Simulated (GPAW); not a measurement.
# Work function of Ti2NCl2 MXene monolayer at several levels

Wanted: work functions and dipole of Ti2NCl2 MXene monolayer, with the cost of each level.

Calculated with GPAW 26.7.0; GPAW, PAW setups; layer in a repeated cell with vacuum, relaxation of atoms and in-plane cell, in the first sound run; inputs show where later runs differ.

Report form: the programs' logs are mostly left out.

## 1. Starting point

The cell holds 5 atoms: 2 Cl, 2 Ti and 1 N. Its edges and angles: a = 3.029 Å, b = 3.029 Å, c = 19.851 Å, α = 90.0°, β = 90.0°, γ = 120.0°. Vacuum lies along c.

## 2. Relaxing the atoms

Forces are removed first; all later runs use this geometry.

The input, run.py:

```python
import json
import numpy as np
from ase import Atoms
from ase.filters import FrechetCellFilter
from ase.optimize import BFGS
from gpaw import GPAW, PW

slab = Atoms(
    ['Cl', 'Ti', 'N', 'Ti', 'Cl'],
    positions=[
        [-0.00000, 1.74864, 7.00000],
        [1.51437, 0.87432, 8.73027],
        [0.00000, 0.00000, 9.92533],
        [-0.00000, 1.74864, 11.12039],
        [1.51437, 0.87432, 12.85067]],
    cell=[[3.02874, 0.0, 0.0], [-1.51437, 2.62297, 0.0], [0.0, 0.0, 19.8507]],
    pbc=[True, True, True])

slab.calc = GPAW(mode=PW(600), xc='PBE', kpts={'size': (12, 12, 1), 'gamma': True},
                 occupations={'name': 'fermi-dirac', 'width': 0.05}, nbands='160%',
                 convergence={'density': 1e-05}, maxiter=200,
                 symmetry={'tolerance': 1e-3}, txt='slab.txt')
result = {}
# The in-plane cell is free; stress needs a cell that repeats along all three vectors
path = []
opt = BFGS(FrechetCellFilter(slab, mask=[1, 1, 0, 0, 0, 1]), maxstep=0.2)
opt.attach(lambda: path.append((slab.get_potential_energy(), slab.positions.tolist(), slab.get_forces().tolist())))
result['relaxed'] = bool(opt.run(fmax=0.02, steps=45))
result['path'] = path
result['cell'] = slab.cell.tolist()
print('in-plane lattice', slab.cell.cellpar().round(4)[[0, 1, 5]])
energy = slab.get_potential_energy()
fermi = slab.calc.get_fermi_level()
v = slab.calc.get_electrostatic_potential().mean((0, 1)) - fermi
n = slab.calc.get_pseudo_density().mean((0, 1))
L = slab.cell[2, 2]
z = np.arange(len(v)) * L / len(v)
low, high = slab.positions[:, 2].min(), slab.positions[:, 2].max()
below, above = np.interp([low - 4.8, high + 4.8], z, v)
slopes = [np.interp(x, z, np.gradient(v, z)) for x in (low - 4.8, high + 4.8)]
eps = np.array([[slab.calc.get_eigenvalues(k, s) for k in range(len(slab.calc.get_ibz_k_points()))]
                for s in range(slab.calc.get_number_of_spins())]) - fermi
top, bottom = eps[eps < 0].max(), eps[eps > 0].min()
dipole = slab.get_dipole_moment()[2]
print(f'energy {energy:.4f} eV, Fermi level {fermi:.4f} eV, dipole {dipole:.5f} e A')
print(f'potential 4.8 A off the faces, from the Fermi level: lower {below:.4f} eV, upper {above:.4f} eV')
print(f'slope of the potential there: lower {slopes[0]:.5f}, upper {slopes[1]:.5f} eV/A')
print(f'nearest levels on the mesh: {top:.4f} and {bottom:.4f} eV')
print('magnetic moment', round(slab.get_magnetic_moment(), 3))
result.update(energy=energy, fermi=fermi, dipole=dipole, below=below, above=above, slopes=slopes, edges=[top, bottom],
              z=z.tolist(), v=v.tolist(), n=n.tolist(), positions=slab.positions.tolist(),
              forces=slab.get_forces(apply_constraint=False).tolist(), moments=slab.get_magnetic_moments().tolist())
json.dump(result, open('result.json', 'w'))
```

Command:

```sh
OMP_NUM_THREADS=1 OPENBLAS_NUM_THREADS=1 python run.py
```

It took 10 min on 1 thread of Intel Xeon Platinum 8488C (Sapphire Rapids), shared host; peak memory 0.5 GiB.

This run has no spin polarisation, although Ti can carry a moment.

Numbers from this step:

```
dipole along the normal                    : -5.67e-4 e·Å
levels nearest the Fermi level on the mesh : -0.02065, 0.007971 eV from the Fermi level
```

The electrostatic potential energy of an electron (without an applied field's), less the Fermi level, planar mean oscillates, so the rows of the table below give means over windows of 1.49 Å about each position, cut where the curve ends. Its maxima inside the range that stand out by 2 % of the span (Å: eV): 8.0: -4.10, 9.5: -9.68, 10.3: -9.68, 11.8: -4.09. Its minima: 7.2: -19.3, 8.9: -17.1, 9.9: -14.4, 10.9: -17.1, 12.7: -19.3.

Electrostatic potential energy of an electron (without an applied field's), less the Fermi level, planar mean against z; means over each step:

| z (Å) | electrostatic potential energy of an electron (without an applied field's), less the Fermi level, planar mean (eV) |
| --- | --- |
| 0.74 | 4.29 |
| 2.23 | 4.29 |
| 3.72 | 4.29 |
| 5.21 | 4.15 |
| 6.70 | -6.62 |
| 8.19 | -9.38 |
| 9.68 | -12.3 |
| 11.17 | -11.3 |
| 12.66 | -9.98 |
| 14.15 | 3.58 |
| 15.64 | 4.29 |
| 17.13 | 4.29 |
| 18.62 | 4.29 |

The pseudo valence density, planar mean oscillates, so the rows of the table below give means over windows of 1.49 Å about each position, cut where the curve ends. Its maxima inside the range that stand out by 2 % of the span (Å: e/Å³): 7.4: 0.558, 8.9: 1.41, 10.9: 1.41, 12.4: 0.558. Its minima: 8.1: 0.333, 9.6: 0.718, 11.7: 0.333.

Table of pseudo valence density, planar mean by z; means over each step:

z (Å), pseudo valence density, planar mean (e/Å³) and a bar:
```
     3.72       0.00 
     5.21       0.01 
     6.70       0.35 ############
     8.19       0.66 #######################
     9.68       0.85 ##############################
    11.17       0.86 ##############################
    12.66       0.46 ################
    14.15       0.05 ##
    15.64       0.00 
    17.13       0.00
```

The relaxation lowered the energy of the cell by 0.658 eV (energies extrapolated to zero smearing; the optimiser's log prints free energies). The largest force left on a free atom is 0.0025 eV/Å.

## 3. Plane waves, PBE

The work function is the vacuum plateau of the electrostatic potential less the Fermi level; a dipole layer lets the two faces have plateaus of their own.

This step: GPAW, PAW setups; slab in vacuum (GPAW 26.7.0).

The cell differs from the one that the last finished run ended in (c 19.851 → 19.436 Å).

run.py: that of step 2 with these lines changed.

```diff
@@ -3,4 +3,2 @@
 from ase import Atoms
-from ase.filters import FrechetCellFilter
-from ase.optimize import BFGS
 from gpaw import GPAW, PW
@@ -10,23 +8,16 @@
     positions=[
-        [-0.00000, 1.74864, 7.00000],
-        [1.51437, 0.87432, 8.73027],
-        [0.00000, 0.00000, 9.92533],
-        [-0.00000, 1.74864, 11.12039],
-        [1.51437, 0.87432, 12.85067]],
-    cell=[[3.02874, 0.0, 0.0], [-1.51437, 2.62297, 0.0], [0.0, 0.0, 19.8507]],
-    pbc=[True, True, True])
+        [-0.00000, 1.85358, 7.00000],
+        [1.60525, 0.92679, 8.69185],
+        [0.00000, 0.00000, 9.71821],
+        [-0.00000, 1.85358, 10.74458],
+        [1.60525, 0.92679, 12.43644]],
+    cell=[[3.2105, -0.0, 0.0], [-1.60525, 2.78038, 0.0], [0.0, 0.0, 19.4364]],
+    pbc=[True, True, False])
 
-slab.calc = GPAW(mode=PW(600), xc='PBE', kpts={'size': (12, 12, 1), 'gamma': True},
+slab.calc = GPAW(mode=PW(500), xc='PBE', kpts={'size': (12, 12, 1), 'gamma': True},
                  occupations={'name': 'fermi-dirac', 'width': 0.05}, nbands='160%',
                  convergence={'density': 1e-05}, maxiter=200,
+                 poissonsolver={'dipolelayer': 'xy'},
                  symmetry={'tolerance': 1e-3}, txt='slab.txt')
 result = {}
-# The in-plane cell is free; stress needs a cell that repeats along all three vectors
-path = []
-opt = BFGS(FrechetCellFilter(slab, mask=[1, 1, 0, 0, 0, 1]), maxstep=0.2)
-opt.attach(lambda: path.append((slab.get_potential_energy(), slab.positions.tolist(), slab.get_forces().tolist())))
-result['relaxed'] = bool(opt.run(fmax=0.02, steps=45))
-result['path'] = path
-result['cell'] = slab.cell.tolist()
-print('in-plane lattice', slab.cell.cellpar().round(4)[[0, 1, 5]])
 energy = slab.get_potential_energy()
```

It took 62 s on 1 thread; peak memory 0.25 GiB.

This step gave:

```yaml
dipole_along_the_normal: 5.46e-4 e·Å
levels_nearest_the_fermi_level_on_the_mesh: -0.02154, 0.008332 eV from the Fermi level
upper_work_function: 4.289 eV
lower_work_function: 4.300 eV
```

The electrostatic potential energy of an electron (without an applied field's), less the Fermi level, planar mean oscillates, so the rows of the table below give means over windows of 1.57 Å about each position, cut where the curve ends. Its maxima inside the range that stand out by 2 % of the span (Å: eV): 7.8: -4.06, 9.3: -9.76, 10.1: -9.76, 11.7: -4.06. Its minima: 7.0: -19.3, 8.7: -17.2, 9.7: -14.5, 10.7: -17.2, 12.4: -19.3.

The electrostatic potential energy of an electron (without an applied field's), less the Fermi level, planar mean by z; means over each step:

z (Å), electrostatic potential energy of an electron (without an applied field's), less the Fermi level, planar mean (eV) and a bar from the least value:
```
     0.79        4.3 ##############################
     2.35        4.3 ##############################
     3.92        4.3 ##############################
     5.49        3.5 #############################
     7.06       -9.8 ######
     8.63      -11.7 ###
    10.20      -13.3 
    11.77      -10.1 #####
    13.34       -1.0 #####################
    14.91        4.3 ##############################
    16.48        4.3 ##############################
    18.05        4.3 ##############################
```

The pseudo valence density, planar mean oscillates, so the rows of the table below give means over windows of 1.48 Å about each position, cut where the curve ends. Its maxima inside the range that stand out by 2 % of the span (Å: e/Å³): 7.2: 0.555, 8.7: 1.41, 10.7: 1.41, 12.2: 0.555. Its minima: 8.0: 0.345, 10.0: 0.722, 11.5: 0.345.

Pseudo valence density, planar mean against z; means over each step:

| z (Å) | pseudo valence density, planar mean (e/Å³) |
| --- | --- |
| 3.70 | 1.0e-4 |
| 5.18 | 0.0165 |
| 6.66 | 0.400 |
| 8.14 | 0.738 |
| 9.62 | 0.802 |
| 11.10 | 0.818 |
| 12.58 | 0.448 |
| 14.06 | 0.0324 |
| 15.54 | 2.0e-4 |
| 17.02 | 1.9e-6 |

The potential is flat to 3.0e-4 eV/Å where it is read, so the vacuum is wide enough.

## 4. Self-consistent run: xc = "vdW-DF2"

The same geometry under vdW-DF2, to see how far the functional moves the levels against the vacuum (the van der Waals functionals take revPBE setups).

run.py: that of step 3 with these lines changed.

```diff
@@ -16,3 +16,3 @@
 
-slab.calc = GPAW(mode=PW(500), xc='PBE', kpts={'size': (12, 12, 1), 'gamma': True},
+slab.calc = GPAW(mode=PW(500), xc='vdW-DF2', kpts={'size': (12, 12, 1), 'gamma': True},
                  occupations={'name': 'fermi-dirac', 'width': 0.05}, nbands='160%',
```

Run time: 72 s. Hardware: 1 thread; peak memory 0.43 GiB.

This step gave:

- dipole along the normal: 5.44e-4 e·Å
- levels nearest the Fermi level on the mesh: -0.02405, 0.01174 eV from the Fermi level
- upper work function: 4.801 eV
- lower work function: 4.811 eV

The electrostatic potential energy of an electron (without an applied field's), less the Fermi level, planar mean oscillates, so the rows of the table below give means over windows of 1.57 Å about each position, cut where the curve ends. Its maxima inside the range that stand out by 2 % of the span (Å: eV): 7.8: -4.03, 9.3: -9.71, 10.1: -9.71, 11.7: -4.03. Its minima: 7.0: -19.0, 8.7: -17.2, 9.7: -14.4, 10.7: -17.2, 12.4: -19.0.

The electrostatic potential energy of an electron (without an applied field's), less the Fermi level, planar mean by z; means over each step:

| z (Å) | electrostatic potential energy of an electron (without an applied field's), less the Fermi level, planar mean (eV) |
| --- | --- |
| 0.79 | 4.81 |
| 2.35 | 4.81 |
| 3.92 | 4.80 |
| 5.49 | 3.95 |
| 7.06 | -9.59 |
| 8.63 | -11.7 |
| 10.20 | -13.3 |
| 11.77 | -10.0 |
| 13.34 | -0.634 |
| 14.91 | 4.76 |
| 16.48 | 4.80 |
| 18.05 | 4.80 |

The pseudo valence density, planar mean by z:

z (Å), pseudo valence density, planar mean (e/Å³) and a bar:
```
     0.00       0.00 
     0.56       0.00 
     1.11       0.00 
     1.48       0.00 
     2.04       0.00 
     2.59       0.00 
     3.15       0.00 
     3.70       0.00 
     4.07       0.00 
     4.63       0.00 
     5.18       0.01 
     5.74       0.05 #
     6.29       0.26 ######
     6.85       0.51 ############
     7.22       0.56 #############
     7.77       0.35 ########
     8.33       0.80 ###################
     8.89       1.25 ##############################
     9.44       0.72 #################
     9.81       0.73 ##################
    10.37       0.93 ######################
    10.92       1.20 #############################
    11.48       0.34 ########
    12.03       0.54 #############
    12.40       0.50 ############
    12.96       0.40 ##########
    13.51       0.08 ##
    14.07       0.01 
    14.62       0.00 
    15.18       0.00 
    15.55       0.00 
    16.10       0.00 
    16.66       0.00 
    17.22       0.00 
    17.77       0.00 
    18.14       0.00 
    18.70       0.00 
    19.25       0.00
```

Force by atom:

| atom | x (eV/Å) | y (eV/Å) | z (eV/Å) | size |
| --- | --- | --- | --- | --- |
| Cl1 | 0.000 | 0.000 | -0.510 | 0.510 |
| Ti2 | 0.000 | 0.000 | -0.304 | 0.304 |
| N3 | 0.000 | 0.000 | 0.000 | 0.000 |
| Ti4 | 0.000 | 0.000 | 0.304 | 0.304 |
| Cl5 | 0.000 | 0.000 | 0.510 | 0.510 |

The upper face's work function is 4.801 eV, against 4.289 eV in the first plane-wave PBE run at this geometry.

## 5. Self-consistent run: xc = "revPBE"

The same geometry under revPBE, to see how far the functional moves the levels against the vacuum.

run.py: that of step 4 with these lines changed.

```diff
@@ -16,3 +16,3 @@
 
-slab.calc = GPAW(mode=PW(500), xc='vdW-DF2', kpts={'size': (12, 12, 1), 'gamma': True},
+slab.calc = GPAW(mode=PW(500), xc='revPBE', kpts={'size': (12, 12, 1), 'gamma': True},
                  occupations={'name': 'fermi-dirac', 'width': 0.05}, nbands='160%',
```

The job ended after 60 s (1 thread; peak memory 0.25 GiB).

This step gave:

```yaml
dipole_along_the_normal: 5.46e-4 e·Å
levels_nearest_the_fermi_level_on_the_mesh: -0.02009, 0.008650 eV from the Fermi level
upper_work_function: 4.180 eV
lower_work_function: 4.191 eV
```

The electrostatic potential energy of an electron (without an applied field's), less the Fermi level, planar mean oscillates, so the rows of the table below give means over windows of 1.57 Å about each position, cut where the curve ends. Its maxima inside the range that stand out by 2 % of the span (Å: eV): 7.8: -4.15, 9.3: -9.85, 10.1: -9.86, 11.7: -4.16. Its minima: 7.0: -19.4, 8.7: -17.3, 9.7: -14.6, 10.7: -17.3, 12.4: -19.4.

Electrostatic potential energy of an electron (without an applied field's), less the Fermi level, planar mean against z; means over each step:

| z (Å) | electrostatic potential energy of an electron (without an applied field's), less the Fermi level, planar mean (eV) |
| --- | --- |
| 0.79 | 4.19 |
| 2.35 | 4.19 |
| 3.92 | 4.19 |
| 5.49 | 3.40 |
| 7.06 | -9.89 |
| 8.63 | -11.8 |
| 10.20 | -13.4 |
| 11.77 | -10.2 |
| 13.34 | -1.10 |
| 14.91 | 4.15 |
| 16.48 | 4.18 |
| 18.05 | 4.18 |

The upper face's work function is 4.180 eV, against 4.289 eV in the first plane-wave PBE run at this geometry.

## 6. Self-consistent run: xc = "RPBE"

The same geometry under RPBE, to see how far the functional moves the levels against the vacuum.

run.py: that of step 5 with these lines changed.

```diff
@@ -16,3 +16,3 @@
 
-slab.calc = GPAW(mode=PW(500), xc='revPBE', kpts={'size': (12, 12, 1), 'gamma': True},
+slab.calc = GPAW(mode=PW(500), xc='RPBE', kpts={'size': (12, 12, 1), 'gamma': True},
                  occupations={'name': 'fermi-dirac', 'width': 0.05}, nbands='160%',
```

It took 61 s on 1 thread; peak memory 0.25 GiB.

This step gave:

* levels nearest the Fermi level on the mesh: -0.01965, 0.008791 eV from the Fermi level
* upper work function: 4.181 eV
* lower work function: 4.192 eV

The electrostatic potential energy of an electron (without an applied field's), less the Fermi level, planar mean oscillates, so the rows of the table below give means over windows of 1.57 Å about each position, cut where the curve ends. Its maxima inside the range that stand out by 2 % of the span (Å: eV): 7.8: -4.18, 9.3: -9.89, 10.1: -9.89, 11.7: -4.19. Its minima: 7.0: -19.4, 8.7: -17.3, 9.7: -14.6, 10.7: -17.3, 12.4: -19.4.

The electrostatic potential energy of an electron (without an applied field's), less the Fermi level, planar mean by z; means over each step:

z (Å), electrostatic potential energy of an electron (without an applied field's), less the Fermi level, planar mean (eV) and a bar from the least value:
```
     0.79        4.2 ##############################
     2.35        4.2 ##############################
     3.92        4.2 ##############################
     5.49        3.4 #############################
     7.06       -9.9 ######
     8.63      -11.8 ###
    10.20      -13.4 
    11.77      -10.2 #####
    13.34       -1.1 #####################
    14.91        4.2 ##############################
    16.48        4.2 ##############################
    18.05        4.2 ##############################
```

The upper face's work function is 4.181 eV, against 4.289 eV in the first plane-wave PBE run at this geometry.

## 7. OptPBE vdW: xc = "optPBE-vdW"

The same geometry under optPBE-vdW, to see how far the functional moves the levels against the vacuum (the van der Waals functionals take revPBE setups).

run.py: that of step 6 with these lines changed.

```diff
@@ -16,3 +16,3 @@
 
-slab.calc = GPAW(mode=PW(500), xc='RPBE', kpts={'size': (12, 12, 1), 'gamma': True},
+slab.calc = GPAW(mode=PW(500), xc='optPBE-vdW', kpts={'size': (12, 12, 1), 'gamma': True},
                  occupations={'name': 'fermi-dirac', 'width': 0.05}, nbands='160%',
```

Run time: 77 s. Hardware: 1 thread; peak memory 0.43 GiB.

This step gave:

| Quantity | Value |
| --- | --- |
| dipole along the normal | 5.45e-4 e·Å |
| levels nearest the Fermi level on the mesh | -0.02270, 0.01030 eV from the Fermi level |
| upper work function | 4.561 eV |
| lower work function | 4.572 eV |

The electrostatic potential energy of an electron (without an applied field's), less the Fermi level, planar mean oscillates, so the rows of the table below give means over windows of 1.57 Å about each position, cut where the curve ends. Its maxima inside the range that stand out by 2 % of the span (Å: eV): 7.8: -3.99, 9.3: -9.68, 10.1: -9.69, 11.7: -4.00. Its minima: 7.0: -19.1, 8.7: -17.1, 9.7: -14.4, 10.7: -17.1, 12.4: -19.2.

Table of electrostatic potential energy of an electron (without an applied field's), less the Fermi level, planar mean by z; means over each step:

| z (Å) | electrostatic potential energy of an electron (without an applied field's), less the Fermi level, planar mean (eV) |
| --- | --- |
| 0.79 | 4.57 |
| 2.35 | 4.57 |
| 3.92 | 4.57 |
| 5.49 | 3.73 |
| 7.06 | -9.69 |
| 8.63 | -11.6 |
| 10.20 | -13.2 |
| 11.77 | -10.0 |
| 13.34 | -0.823 |
| 14.91 | 4.53 |
| 16.48 | 4.56 |
| 18.05 | 4.56 |

The upper face's work function is 4.561 eV, against 4.289 eV in the first plane-wave PBE run at this geometry.

## 8. Self-consistent run: xc = "LDA"

The same geometry under LDA, to see how far the functional moves the levels against the vacuum.

run.py: that of step 7 with these lines changed.

```diff
@@ -16,3 +16,3 @@
 
-slab.calc = GPAW(mode=PW(500), xc='optPBE-vdW', kpts={'size': (12, 12, 1), 'gamma': True},
+slab.calc = GPAW(mode=PW(500), xc='LDA', kpts={'size': (12, 12, 1), 'gamma': True},
                  occupations={'name': 'fermi-dirac', 'width': 0.05}, nbands='160%',
```

Elapsed: 54 s, on 1 thread; peak memory 0.25 GiB.

Numbers from this step:

```
dipole along the normal                    : 5.48e-4 e·Å
levels nearest the Fermi level on the mesh : -0.02274, 0.008229 eV from the Fermi level
upper work function                        : 4.568 eV
lower work function                        : 4.579 eV
```

The upper face's work function is 4.568 eV, against 4.289 eV in the first plane-wave PBE run at this geometry.

## 9. Real-space grid: mode = "fd"

A real-space grid is a second complete basis, so it checks the plane-wave result.

run.py: that of step 8 with these lines changed.

```diff
@@ -3,3 +3,3 @@
 from ase import Atoms
-from gpaw import GPAW, PW
+from gpaw import GPAW
 
@@ -16,3 +16,3 @@
 
-slab.calc = GPAW(mode=PW(500), xc='LDA', kpts={'size': (12, 12, 1), 'gamma': True},
+slab.calc = GPAW(mode='fd', h=0.18, xc='PBE', kpts={'size': (12, 12, 1), 'gamma': True},
                  occupations={'name': 'fermi-dirac', 'width': 0.05}, nbands='160%',
```

Elapsed: 2.6 min, on 1 thread; peak memory 0.61 GiB.

This step gave:

```
dipole along the normal                    : 5.21e-4 e·Å
levels nearest the Fermi level on the mesh : -0.01779, 0.007290 eV from the Fermi level
upper work function                        : 4.290 eV
lower work function                        : 4.301 eV
```

The upper face's work function is 4.290 eV, against 4.289 eV in the first plane-wave PBE run at this geometry.

[end of part 1 of 2]

[Logs are printed without paths, hosts, clocks, repeated set-up lines and the standing remarks that a program may print on its own settings, such as how far it seeks lower states.]

[Hosts, paths, dates, database ids (printed as entryN), source tags and the programs' standing remarks are cut or masked in the printed files.]
